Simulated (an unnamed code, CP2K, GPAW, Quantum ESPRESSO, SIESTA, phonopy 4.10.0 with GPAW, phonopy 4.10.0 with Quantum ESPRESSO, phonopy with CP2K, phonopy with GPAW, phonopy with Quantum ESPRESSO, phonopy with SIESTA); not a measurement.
## AgGeCl3 (Pm-3m): zone-centre modes from displaced atoms

Wanted: relaxed cell and Γ modes of AgGeCl3 (Pm-3m), from more than one program.

Calculated with Quantum ESPRESSO 7.5; DFT LDA, scalar-relativistic, plane waves, JTH PAW pseudopotentials (first level).

This is a report of a sequence of runs, with most program output left out.

The structure was built from a prototype and need not be the compound's stable phase.

**1. The starting structure**

It takes space group Pm-3m (No. 221, cubic). The conventional cell has a = 5.312 Å, b = 5.312 Å, c = 5.312 Å, α = 90.00°, β = 90.00°, γ = 90.00°. Ag has 12 Cl at 3.76 Å nearest. Nearest to Ge lie 6 Cl at 2.66 Å. Cl has 2 Ge at 2.66 Å nearest. Farther neighbours and most contacts between anions are not listed.

As a file:

```cif
data_structure
_symmetry_space_group_name_H-M 'P 1'
_symmetry_Int_Tables_number 1
_cell_length_a 5.3116
_cell_length_b 5.3116
_cell_length_c 5.3116
_cell_angle_alpha 90.000
_cell_angle_beta 90.000
_cell_angle_gamma 90.000
_cell_volume 149.86
loop_
_atom_site_label
_atom_site_type_symbol
_atom_site_fract_x
_atom_site_fract_y
_atom_site_fract_z
_atom_site_occupancy
Ag1 Ag 0.00000 0.00000 0.00000 1
Ge2 Ge 0.50000 0.50000 0.50000 1
Cl3 Cl 0.50000 0.50000 0.00000 1
Cl4 Cl 0.50000 0.00000 0.50000 1
Cl5 Cl 0.00000 0.50000 0.50000 1
```

**2. A probe with smearing**

A cheap run with smearing and empty bands tells whether the crystal has a gap, which sets the smearing width and the k meshes later on.

This step: DFT LDA, scalar-relativistic, plane waves, PAW; PAW set soft_1 (unnamed code).

File input.yaml:

```yaml
crystal:
  lattice:
    - [5.3116, 0.0, 0.0]
    - [0.0, 5.3116, 0.0]
    - [0.0, 0.0, 5.3116]
  atoms:
    - { symbol: Ag, position: [0.0, 0.0, 0.0] }
    - { symbol: Ge, position: [0.5, 0.5, 0.5] }
    - { symbol: Cl, position: [0.5, 0.5, 0.0] }
    - { symbol: Cl, position: [0.5, 0.0, 0.5] }
    - { symbol: Cl, position: [0.0, 0.5, 0.5] }
kpoints:
  mp_grid: { grid: [4, 4, 4] }
hamiltonian:
  xc: lda
  pseudopotentials: { kind: paw, paw: { folder: soft_1 }, xc_functional: pbe }
scf:
  occupations: { method: gaussian, width: 0.1 }
output:
  forces: true
  stress: true
  eigenvalues: true
```

The run is started by

```
$ dft run input.yaml --threads 4 --pin off --max-ram 9216MiB --backend cpu --events-out ev --progress --plain --runs-dir out
```

Elapsed: 1 s, on 4 threads of Arm Neoverse V2, shared host; peak memory 0.43 GiB.

Worked out from the results:

```yaml
pressure: -5.156 GPa
volume_per_atom: 29.97 Å³
gap_on_the_k_mesh: 0 eV
```

No gap opens on this mesh, so smearing is kept; the start stands at -5.2 GPa.

**3. Relaxing the cell, Quantum ESPRESSO LDA**

A level has its own equilibrium cell, which is sought here; levels that aren't relaxed below take the first one's cell. Plane waves with JTH PAW potentials: the basis doesn't move with the atoms and converges with the cutoff.

This step: DFT LDA, scalar-relativistic, plane waves, JTH PAW pseudopotentials (Quantum ESPRESSO 7.5).

File relax.py:

```python
import os
import numpy as np
from ase.io import read, write
from ase.calculators.espresso import Espresso, EspressoProfile
from ase.constraints import FixSymmetry
from ase.optimize import BFGS
from ase.filters import FrechetCellFilter

def calculator(label):
    return Espresso(profile=EspressoProfile(command='mpirun -n 4 pw.x -nk 4', pseudo_dir=os.path.abspath('pseudo')), directory=label,
                    pseudopotentials={'Ag': 'Ag.upf', 'Ge': 'Ge.upf', 'Cl': 'Cl.upf'}, kpts=(8, 8, 8),
                    input_data=dict(ecutwfc=68.0, ecutrho=340.0, occupations='smearing', smearing='fd', degauss=0.00735, conv_thr=1e-10,
                                    mixing_beta=0.7, electron_maxstep=200, tprnfor=True, tstress=True, disk_io='none'))

atoms = read('POSCAR')
atoms.set_constraint(FixSymmetry(atoms, symprec=1e-3))
atoms.calc = calculator('relax')
opt = BFGS(FrechetCellFilter(atoms), trajectory='relax.traj')
if not opt.run(fmax=0.002, steps=80):
    raise RuntimeError('relaxation not converged')
print('cell', atoms.cell.cellpar().round(4), 'volume per atom', round(atoms.get_volume() / len(atoms), 4))
```

File POSCAR:

```
Ag Ge Cl
 1.0000000000000000
     5.3116000000000003    0.0000000000000000    0.0000000000000000
     0.0000000000000000    5.3116000000000003    0.0000000000000000
     0.0000000000000000    0.0000000000000000    5.3116000000000003
 Ag  Ge  Cl 
   1   1   3
Direct
  0.0000000000000000  0.0000000000000000  0.0000000000000000
  0.5000000000000000  0.5000000000000000  0.5000000000000000
  0.5000000000000000  0.5000000000000000  0.0000000000000000
  0.5000000000000000  0.0000000000000000  0.5000000000000000
  0.0000000000000000  0.5000000000000000  0.5000000000000000
```

The run is started by

```
$ python relax.py
```

Step by step:

```
step  energy less that of the first step (eV)  volume (Å³)
   1                                   0.0000       149.86
   2                                  -0.0418       148.58
   3                                  -0.4918       131.78
   4                                  -0.6342       116.88
   5                                  -0.6364       118.38
   6                                  -0.6363       118.18
```

```
conventional cell, symmetrised  before  after   change
                         a (Å)   5.312  4.907   -7.6 %
                         b (Å)   5.312  4.907   -7.6 %
                         c (Å)   5.312  4.907   -7.6 %
              volume (Å³/atom)   29.97  23.64  -21.1 %
```

The relaxed structure:

```
Ag Ge Cl
1.0
     4.90742    0.00000    0.00000
     0.00000    4.90742    0.00000
     0.00000    0.00000    4.90742
Ag Ge Cl
1 1 3
Direct
  0.00000 0.00000 0.00000
  0.50000 0.50000 0.50000
  0.50000 0.50000 0.00000
  0.50000 0.00000 0.50000
  0.00000 0.50000 0.50000
```

Worked out from the results:

- volume per atom: 23.64 Å³

The cutoff is raised for this step, since the stress converges more slowly than the forces and a low one would shrink the cell.

**4. Displaced cells, Quantum ESPRESSO LDA (own cell)**

At the zone centre all cells move alike, so single atoms of the unit cell are moved, by 0.01 Å along the few directions that symmetry leaves unlike.

File forces.py:

```python
import os
import numpy as np
from ase.io import read, write
from ase.calculators.espresso import Espresso, EspressoProfile
from glob import glob

def calculator(label):
    return Espresso(profile=EspressoProfile(command='mpirun -n 4 pw.x -nk 4', pseudo_dir=os.path.abspath('pseudo')), directory=label,
                    pseudopotentials={'Ag': 'Ag.upf', 'Ge': 'Ge.upf', 'Cl': 'Cl.upf'}, kpts=(8, 8, 8),
                    input_data=dict(ecutwfc=50.0, ecutrho=250.0, occupations='smearing', smearing='fd', degauss=0.00735, conv_thr=1e-10,
                                    mixing_beta=0.7, electron_maxstep=200, tprnfor=True, tstress=False, disk_io='none'))

forces = []
for name in sorted(glob('POSCAR-*')):
    atoms = read(name, format='vasp')
    atoms.calc = calculator(name.replace('POSCAR', 'disp'))
    forces.append(atoms.get_forces())
    print(name, 'energy', round(atoms.get_potential_energy(), 6), 'eV  largest force', round(float(abs(forces[-1]).max()), 5), 'eV/A', flush=True)
np.save('forces.npy', np.array(forces))
```

File POSCAR:

```
Ag Ge Cl
 1.0000000000000000
     4.9074174000000008    0.0000000000000000    0.0000000000000000
     0.0000000000000000    4.9074174000000008    0.0000000000000000
     0.0000000000000000    0.0000000000000000    4.9074174000000008
 Ag  Ge  Cl 
   1   1   3
Direct
  0.0000000000000000  0.0000000000000000  0.0000000000000000
  0.5000000000000000  0.5000000000000000  0.5000000000000000
  0.5000000000000000  0.5000000000000000  0.0000000000000000
  0.5000000000000000  0.0000000000000000  0.5000000000000000
  0.0000000000000000  0.5000000000000000  0.5000000000000000
```

File displace.py:

```python
import phonopy
from phonopy.interface.calculator import read_crystal_structure, write_supercells_with_displacements

cell, info = read_crystal_structure('POSCAR', interface_mode='vasp')
ph = phonopy.Phonopy(cell, supercell_matrix=[1, 1, 1], primitive_matrix='P')
ph.generate_displacements(distance=0.01)
write_supercells_with_displacements('vasp', ph.supercell, ph.supercells_with_displacements)
ph.save('phonopy_disp.yaml')
print(len(ph.supercells_with_displacements), 'displaced supercells of', len(ph.supercell), 'atoms')
```

The run is started by

```
$ python displace.py
$ python forces.py
```

The largest force components lie between 0.012 and 0.026 eV/Å. The forces are taken at 50 Ry, well under the cutoff of the relaxation, so they carry a larger basis error.

**5. From forces to phonons, Quantum ESPRESSO LDA (own cell)**

Forces over shifts give the constants, symmetry fills in the rest, and the drift of the forces is removed so that the acoustic modes vanish at Γ.

File phonons.py:

```python
import numpy as np
import phonopy

ph = phonopy.load('phonopy_disp.yaml', produce_fc=False, is_nac=False)
f = np.load('forces.npy')
ph.forces = f - f.mean(axis=1, keepdims=True)
ph.produce_force_constants()
ph.symmetrize_force_constants()
ph.run_qpoints([[0, 0, 0]])
print('THz', np.round(ph.qpoints.frequencies[0], 3))
ph.set_irreps([0, 0, 0], degeneracy_tolerance=0.05)
ph.show_irreps()
```

The run is started by

```
$ python phonons.py
```

Worked out from the results:

```
highest optical zone-centre mode (no LO-TO term) : 185.3 cm⁻¹
lowest optical zone-centre mode                  : -80.15 cm⁻¹
```

No LO-TO term; unit eigenvectors of the mass-weighted matrix. Modes at Γ, with each element's share of the kinetic energy (negative means imaginary):

```
mode  frequency (cm⁻¹)  symmetry  Ag %  Ge %  Cl %
   1             -80.2       T1u    56     2    42
   2             -80.2       T1u    56     2    42
   3             -80.2       T1u    56     2    42
   4             -37.9       T2u     0     0   100
   5             -37.9       T2u     0     0   100
   6             -37.9       T2u     0     0   100
   7               0.0       T1u    38    25    37
   8               0.0       T1u    38    25    37
   9               0.0       T1u    38    25    37
  10              82.2       T1u     7    66    27
  11              82.2       T1u     7    66    27
  12              82.2       T1u     7    66    27
  13             185.3       T1u     0     7    93
  14             185.3       T1u     0     7    93
  15             185.3       T1u     0     7    93
```

Displacements in mode 1 (-80.2 cm⁻¹), the largest set to 1:
```
Ag1  0.00  0.52  1.00
Ge2  0.00 -0.12 -0.23
Cl3  0.00 -0.52 -0.56
Cl4  0.00 -0.29 -1.00
Cl5  0.00 -0.52 -1.00
```

Displacements in mode 10 (82.2 cm⁻¹), the largest set to 1:
```
Ag1  0.00 -0.02 -0.26
Ge2 -0.01  0.09  1.00
Cl3  0.00 -0.06  0.05
Cl4  0.00  0.00 -0.65
Cl5  0.00 -0.06 -0.65
```

The lowest optical mode at Γ is imaginary, 80i cm⁻¹.

**6. The level's own cell, GPAW LDA**

A level has its own equilibrium cell, which is sought here; levels that aren't relaxed below take the first one's cell. Plane waves don't move with the atoms and converge with the cutoff; the PAW setups add fixed atomic parts.

This step: DFT LDA, scalar-relativistic, plane waves, GPAW PAW setups (GPAW 26.7.0).

File relax.py:

```python
import os
import numpy as np
from ase.io import read, write
from gpaw import GPAW, PW, FermiDirac
from ase.constraints import FixSymmetry
from ase.optimize import BFGS
from ase.filters import FrechetCellFilter

def calculator(label):
    return GPAW(mode=PW(650), xc='LDA', kpts={'size': (8, 8, 8), 'gamma': True}, occupations=FermiDirac(0.1),
                convergence={'forces': 1e-4, 'density': 1e-7}, maxiter=200, txt=label + '.txt')

atoms = read('POSCAR')
atoms.set_constraint(FixSymmetry(atoms, symprec=1e-3))
atoms.calc = calculator('relax')
opt = BFGS(FrechetCellFilter(atoms), trajectory='relax.traj')
if not opt.run(fmax=0.002, steps=80):
    raise RuntimeError('relaxation not converged')
print('cell', atoms.cell.cellpar().round(4), 'volume per atom', round(atoms.get_volume() / len(atoms), 4))
```

POSCAR is that of step 4.

The run is started by

```
$ mpirun -n 4 gpaw python relax.py
```

Relaxation path:

```
step  energy less that of the first step (eV)  volume (Å³)
   1                                   0.0000       118.18
   2                                   0.0000       118.16
   3                                   0.0000       117.69
```

```
conventional cell, symmetrised  before  after  change
                         a (Å)   4.907  4.901  -0.1 %
                         b (Å)   4.907  4.901  -0.1 %
                         c (Å)   4.907  4.901  -0.1 %
              volume (Å³/atom)   23.64  23.54  -0.4 %
```

The relaxed structure:

```xyz
5
Lattice="4.9006 0.0000 0.0000 0.0000 4.9006 0.0000 0.0000 0.0000 4.9006" Properties=species:S:1:pos:R:3 pbc="T T T"
Ag    0.0000    0.0000    0.0000
Ge    2.4503    2.4503    2.4503
Cl    2.4503    2.4503    0.0000
Cl    2.4503    0.0000    2.4503
Cl    0.0000    2.4503    2.4503
```

Numbers from this step:

| Quantity | Value |
| --- | --- |
| volume per atom | 23.54 Å³ |

Its volume is 0.4 % below that of the first level. The cutoff is raised for this step, since the stress converges more slowly than the forces and a low one would shrink the cell.

**7. Displaced cells, GPAW LDA (own cell)**

File forces.py:

```python
import os
import numpy as np
from ase.io import read, write
from gpaw import GPAW, PW, FermiDirac
from glob import glob
from ase.parallel import parprint, world

def calculator(label):
    return GPAW(mode=PW(500), xc='LDA', kpts={'size': (8, 8, 8), 'gamma': True}, occupations=FermiDirac(0.1),
                convergence={'forces': 1e-4, 'density': 1e-7}, maxiter=200, txt=label + '.txt')

forces = []
for name in sorted(glob('POSCAR-*')):
    atoms = read(name, format='vasp')
    atoms.calc = calculator(name.replace('POSCAR', 'disp'))
    forces.append(atoms.get_forces())
    parprint(name, 'energy', round(atoms.get_potential_energy(), 6), 'eV  largest force', round(float(abs(forces[-1]).max()), 5), 'eV/A', flush=True)
if world.rank == 0:
    np.save('forces.npy', np.array(forces))
```

File POSCAR:

```
Ag Ge Cl
 1.0000000000000000
     4.9005974000000014    0.0000000000000000    0.0000000000000000
     0.0000000000000000    4.9005974000000014    0.0000000000000000
     0.0000000000000000    0.0000000000000000    4.9005974000000014
 Ag  Ge  Cl 
   1   1   3
Direct
  0.0000000000000000  0.0000000000000000  0.0000000000000000
  0.5000000000000000  0.5000000000000000  0.5000000000000000
  0.5000000000000000  0.5000000000000000  0.0000000000000000
  0.5000000000000000  0.0000000000000000  0.5000000000000000
  0.0000000000000000  0.5000000000000000  0.5000000000000000
```

displace.py is that of step 4.

The run is started by

```
$ python displace.py
$ mpirun -n 4 gpaw python forces.py
```

Numbers from this step:

| Quantity | Value |
| --- | --- |
| net force left over, by displaced cell | 0, 0, 0 eV/Å |

The largest force components lie between 0.012 and 0.027 eV/Å.

**8. From forces to phonons, GPAW LDA (own cell)**

phonons.py is that of step 5.

The run is started by

```
$ python phonons.py
```

Numbers from this step:

- highest optical zone-centre mode (no LO-TO term): 192.0 cm⁻¹
- lowest optical zone-centre mode: -79.62 cm⁻¹

No LO-TO term; unit eigenvectors of the mass-weighted matrix. The modes at Γ (shares of kinetic energy by element, %) (negative means imaginary):

```
mode  frequency (cm⁻¹)  symmetry  Ag %  Ge %  Cl %
   1             -79.6       T1u    56     2    42
   2             -79.6       T1u    56     2    42
   3             -79.6       T1u    56     2    42
   4             -34.9       T2u     0     0   100
   5             -34.9       T2u     0     0   100
   6             -34.9       T2u     0     0   100
   7               0.0       T1u    38    25    37
   8               0.0       T1u    38    25    37
   9               0.0       T1u    38    25    37
  10              85.9       T1u     6    64    29
  11              85.9       T1u     6    64    29
  12              85.9       T1u     6    64    29
  13             192.0       T1u     0     8    92
  14             192.0       T1u     0     8    92
  15             192.0       T1u     0     8    92
```

The highest optical mode goes from 185 cm⁻¹ in the first level to 192 cm⁻¹, in a cell 0.4 % smaller, which alone would push it that way.

**9. Side by side: Quantum ESPRESSO LDA JTH PAW 50 (own cell) and GPAW LDA 500 (own cell)**

Both runs label their modes, so like is set beside like.

Worked out from the results:

| Item | Value |
| --- | --- |
| root-mean-square difference | 4.13 cm⁻¹ |
| largest difference | 6.75 cm⁻¹ |

Optical modes, paired by symmetry label. Frequencies side by side, by row:

```
q (reciprocal lattice)  mode  Quantum ESPRESSO LDA JTH PAW 50 (own cell) (cm⁻¹)  GPAW LDA 500 (own cell) (cm⁻¹)
                 0 0 0     1                                             -80.15                          -79.62
                 0 0 0     2                                             -80.15                          -79.62
                 0 0 0     3                                             -80.15                          -79.62
                 0 0 0     4                                             -37.85                          -34.87
                 0 0 0     5                                             -37.85                          -34.87
                 0 0 0     6                                             -37.85                          -34.87
                 0 0 0    10                                              82.24                           85.93
                 0 0 0    11                                              82.24                           85.93
                 0 0 0    12                                              82.24                           85.93
                 0 0 0    13                                              185.3                             192
                 0 0 0    14                                              185.3                             192
                 0 0 0    15                                              185.3                             192
```

The largest difference on the solved modes is 6.8 cm⁻¹, 3.6 % of the first level's highest frequency, on a mode that goes from 185 to 192 cm⁻¹.

**10. The level's own cell, CP2K LDA DZVP-MOLOPT-SR-GTH**

A level has its own equilibrium cell, which is sought here; levels that aren't relaxed below take the first one's cell. Gaussian orbitals (DZVP-MOLOPT-SR-GTH) carry the states and a plane-wave grid the density; both limit the forces.

This step: DFT LDA, Gaussian and plane waves, DZVP-MOLOPT-SR-GTH basis, GTH pseudopotentials (CP2K 2026.2).

File relax.py:

```python
import os
import numpy as np
from ase.io import read, write
from ase.units import Rydberg
from ase.calculators.cp2k import CP2K
from ase.constraints import FixSymmetry
from ase.optimize import BFGS
from ase.filters import FrechetCellFilter

INP = '''&FORCE_EVAL
 &DFT
  &XC
   &XC_FUNCTIONAL PADE
   &END
  &END
  &MGRID
   REL_CUTOFF 60
  &END
  &QS
   EPS_DEFAULT 1E-12
  &END
  &KPOINTS
   SCHEME MONKHORST-PACK 8 8 8
   GAMMA_CENTERED T
  &END
  &SCF
   EPS_SCF 2E-8
   SCF_GUESS ATOMIC
   ADDED_MOS 10
   &DIAGONALIZATION
   &END
   &MIXING
    METHOD BROYDEN_MIXING
    ALPHA 0.2
    NBUFFER 10
   &END
   &SMEAR
    METHOD FERMI_DIRAC
    ELECTRONIC_TEMPERATURE 1160
   &END
  &END
 &END
&END'''

def calculator(label):
    return CP2K(command='mpirun -n 4 cp2k.psmp -s', label=label, xc=None, basis_set='DZVP-MOLOPT-SR-GTH', basis_set_file='BASIS_MOLOPT',
                potential_file='GTH_POTENTIALS', pseudo_potential='GTH-PADE', cutoff=800 * Rydberg, max_scf=200,
                stress_tensor=True, print_level='MEDIUM', inp=INP)

atoms = read('POSCAR')
atoms.set_constraint(FixSymmetry(atoms, symprec=1e-3))
atoms.calc = calculator('relax')
opt = BFGS(FrechetCellFilter(atoms), trajectory='relax.traj')
if not opt.run(fmax=0.002, steps=80):
    raise RuntimeError('relaxation not converged')
print('cell', atoms.cell.cellpar().round(4), 'volume per atom', round(atoms.get_volume() / len(atoms), 4))
```

File POSCAR:

```
Ag Ge Cl
 1.0000000000000000
     4.9074174000000008    0.0000000000000000    0.0000000000000000
     0.0000000000000000    4.9074174000000008    0.0000000000000000
     0.0000000000000000    0.0000000000000000    4.9074174000000008
 Ag  Ge  Cl 
   1   1   3
Direct
  0.0000000000000000  0.0000000000000000  0.0000000000000000
  0.5000000000000000  0.5000000000000000  0.5000000000000000
  0.5000000000000000  0.5000000000000000  0.0000000000000000
  0.5000000000000000  0.0000000000000000  0.5000000000000000
  0.0000000000000000  0.5000000000000000  0.5000000000000000
```

The run is started by

```
$ python relax.py
```

No atom moved by 0.005 Å in the relaxation.

Numbers from this step:

| Item | Value |
| --- | --- |
| volume per atom | 23.65 Å³ |

Its volume is 0.1 % above that of the first level.

(Part 1 of 2 ends here.)

[Host names and launcher messages were left out of these logs when they were recorded.]

[Logs are printed without paths, hosts, clocks, repeated set-up lines and the standing remarks that a program may print on its own settings, such as how far it seeks lower states.]

[Hosts, paths, dates, database ids (printed as entryN), source tags and the programs' standing remarks are cut or masked in the printed files.]
